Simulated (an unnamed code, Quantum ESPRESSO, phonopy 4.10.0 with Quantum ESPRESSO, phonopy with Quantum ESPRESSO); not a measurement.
# LiBe3 (Pm-3m): what a setting does to phonons from forces, part 2 of 2

Aim: how the phonons of LiBe3 (Pm-3m) from displaced cells move with one setting.

Quantum ESPRESSO 7.5; DFT LDA, plane waves, GBRV ultrasoft pseudopotentials (first level; the others are named where they enter).

So far, highest optical zone-centre mode (no LO-TO term) (cm⁻¹): step 5 (force constants by phonopy, k mesh 16×16×16) 673; step 7 (k-mesh 5×5×5) 670; step 10 (k-mesh 7×7×7) 676; step 13 (k-mesh 10×10×10) 673.

The structure was built from a prototype and need not be the compound's stable phase.

## 15. Displaced cells, k mesh 14×14×14

Input file forces.py:

```python
import os
import numpy as np
from ase.io import read, write
from ase.calculators.espresso import Espresso, EspressoProfile
from glob import glob

def calculator(label):
    return Espresso(profile=EspressoProfile(command='mpirun -n 4 pw.x -nk 4', pseudo_dir=os.path.abspath('pseudo')), directory=label,
                    pseudopotentials={'Li': 'Li.upf', 'Be': 'Be.upf'}, kpts=(14, 14, 14),
                    input_data=dict(ecutwfc=45.0, ecutrho=270.0, occupations='smearing', smearing='fd', degauss=0.00735, conv_thr=1e-10,
                                    mixing_beta=0.7, electron_maxstep=200, tprnfor=True, tstress=False, disk_io='none'))

forces = []
for name in sorted(glob('POSCAR-*')):
    atoms = read(name, format='vasp')
    atoms.calc = calculator(name.replace('POSCAR', 'disp'))
    forces.append(atoms.get_forces())
    print(name, 'energy', round(atoms.get_potential_energy(), 6), 'eV  largest force', round(float(abs(forces[-1]).max()), 5), 'eV/A', flush=True)
np.save('forces.npy', np.array(forces))
```

Input file POSCAR:

```
Li Be
 1.0000000000000000
     3.2590830999999980    0.0000000000000000    0.0000000000000000
     0.0000000000000000    3.2590830999999980    0.0000000000000000
     0.0000000000000000    0.0000000000000000    3.2590830999999980
 Li  Be 
   1   3
Direct
  0.0000000000000000  0.0000000000000000  0.0000000000000000
  0.0000000000000000  0.5000000000000000  0.5000000000000000
  0.5000000000000000  0.0000000000000000  0.5000000000000000
  0.5000000000000000  0.5000000000000000  0.0000000000000000
```

Input file displace.py:

```python
import phonopy
from phonopy.interface.calculator import read_crystal_structure, write_supercells_with_displacements

cell, info = read_crystal_structure('POSCAR', interface_mode='vasp')
ph = phonopy.Phonopy(cell, supercell_matrix=[1, 1, 1], primitive_matrix='P')
ph.generate_displacements(distance=0.02)
write_supercells_with_displacements('vasp', ph.supercell, ph.supercells_with_displacements)
ph.save('phonopy_disp.yaml')
print(len(ph.supercells_with_displacements), 'displaced supercells of', len(ph.supercell), 'atoms')
```

On the command line:

```bash
> python displace.py
> python forces.py
```

The largest force components lie between 0.11 and 0.17 eV/Å.

## 16. Force constants by phonopy, k mesh 14×14×14

Input file phonons.py:

```python
import numpy as np
import phonopy

ph = phonopy.load('phonopy_disp.yaml', produce_fc=False, is_nac=False)
f = np.load('forces.npy')
ph.forces = f - f.mean(axis=1, keepdims=True)
ph.produce_force_constants()
ph.symmetrize_force_constants()
ph.run_qpoints([[0, 0, 0]])
print('THz', np.round(ph.qpoints.frequencies[0], 3))
ph.set_irreps([0, 0, 0], degeneracy_tolerance=0.05)
ph.show_irreps()
```

On the command line:

```bash
> python phonons.py
```

The highest optical mode goes from 673.3 cm⁻¹ in the first run to 673.6 cm⁻¹ in the same cell.

## 17. Side by side: Quantum ESPRESSO LDA GBRV ultrasoft 45 (own cell), k 16x16x16 and Quantum ESPRESSO LDA GBRV ultrasoft 45, k 14x14x14

Numbers from this step:

* root-mean-square difference: 0.49 cm⁻¹
* largest difference: 0.8 cm⁻¹

Mode numbers are those of the first run; the acoustic modes at Γ are left out. Frequencies side by side, by row:

```
q (reciprocal lattice)  mode  Quantum ESPRESSO LDA GBRV ultrasoft 45 (own cell), k 16x16x16 (cm⁻¹)  Quantum ESPRESSO LDA GBRV ultrasoft 45, k 14x14x14 (cm⁻¹)
                 0 0 0     4                                                                 476.7                                                      477.5
                 0 0 0     5                                                                 476.7                                                      477.5
                 0 0 0     6                                                                 476.7                                                      477.5
                 0 0 0     7                                                                 542.1                                                      542.1
                 0 0 0     8                                                                 542.1                                                      542.1
                 0 0 0     9                                                                 542.1                                                      542.1
                 0 0 0    10                                                                 673.3                                                      673.6
                 0 0 0    11                                                                 673.3                                                      673.6
                 0 0 0    12                                                                 673.3                                                      673.6
```

The largest difference on the solved modes is 0.80 cm⁻¹, 0.12 % of the first level's highest frequency.

## 18. The ladder

Results are set side by side.

Optical modes at the zone centre, no LO-TO term. Levels:

```
                                                        level  volume (Å³/atom)  highest (cm⁻¹)  median (cm⁻¹)  lowest optical (cm⁻¹)  imaginary modes
Quantum ESPRESSO LDA GBRV ultrasoft 45 (own cell), k 16x16x16             8.654           673.3          542.1                  476.7                0
              Quantum ESPRESSO LDA GBRV ultrasoft 45, k 5x5x5             8.654           669.8          538.2                  465.5                0
              Quantum ESPRESSO LDA GBRV ultrasoft 45, k 7x7x7             8.654           675.8          539.8                  485.8                0
           Quantum ESPRESSO LDA GBRV ultrasoft 45, k 10x10x10             8.654           672.8          542.1                  475.4                0
           Quantum ESPRESSO LDA GBRV ultrasoft 45, k 14x14x14             8.654           673.6          542.1                  477.5                0
```

The highest mode spans 669.8 to 675.8 cm⁻¹ over the rows.

## 19. Summary of results

```
space group after relaxation                                                                   : Pm-3m
highest and lowest optical mode, Quantum ESPRESSO LDA GBRV ultrasoft 45 (own cell), k 16x16x16 : 673 and 477 cm⁻¹
highest and lowest optical mode, Quantum ESPRESSO LDA GBRV ultrasoft 45, k 5x5x5               : 670 and 466 cm⁻¹
highest and lowest optical mode, Quantum ESPRESSO LDA GBRV ultrasoft 45, k 7x7x7               : 676 and 486 cm⁻¹
highest and lowest optical mode, Quantum ESPRESSO LDA GBRV ultrasoft 45, k 10x10x10            : 673 and 475 cm⁻¹
highest and lowest optical mode, Quantum ESPRESSO LDA GBRV ultrasoft 45, k 14x14x14            : 674 and 478 cm⁻¹
highest optical zone-centre mode (no LO-TO term) (first level)                                 : 673.3 cm⁻¹
```

Of the settings tried, k 10x10x10 and k 14x14x14 hold all modes within 7 cm⁻¹ of the first run, whose highest mode lies at 673 cm⁻¹. With Quantum ESPRESSO LDA the optical modes of LiBe3 at the zone centre run from 477 to 673 cm⁻¹, so it is stable at Γ. No row of the table has an imaginary mode at the zone centre; other wavevectors were not solved. Against the first run, k 14x14x14 comes nearest (0.8 cm⁻¹ at most) and k 5x5x5 is farthest (11.2 cm⁻¹). The first run is the reference of this series, not a converged limit; all members share its relaxed cell. These are harmonic frequencies at zero temperature: anharmonic shifts and linewidths and thermal expansion are left out. In a metal the frequencies hang on the k mesh and the smearing, most of all near Kohn anomalies. The runs are without spin polarisation, although the cell has an odd electron count or an open d or f shell, so a magnetic state was not tested. The unnamed code's run uses PAW files made for PBE under another functional. The structure is a hypothetical one, built on a prototype.

[Host names and launcher messages were left out of these logs when they were recorded.]

[Logs are printed without paths, hosts, clocks, repeated set-up lines and the standing remarks that a program may print on its own settings, such as how far it seeks lower states.]

[Hosts, paths, dates, database ids (printed as entryN), source tags and the programs' standing remarks are cut or masked in the printed files.]
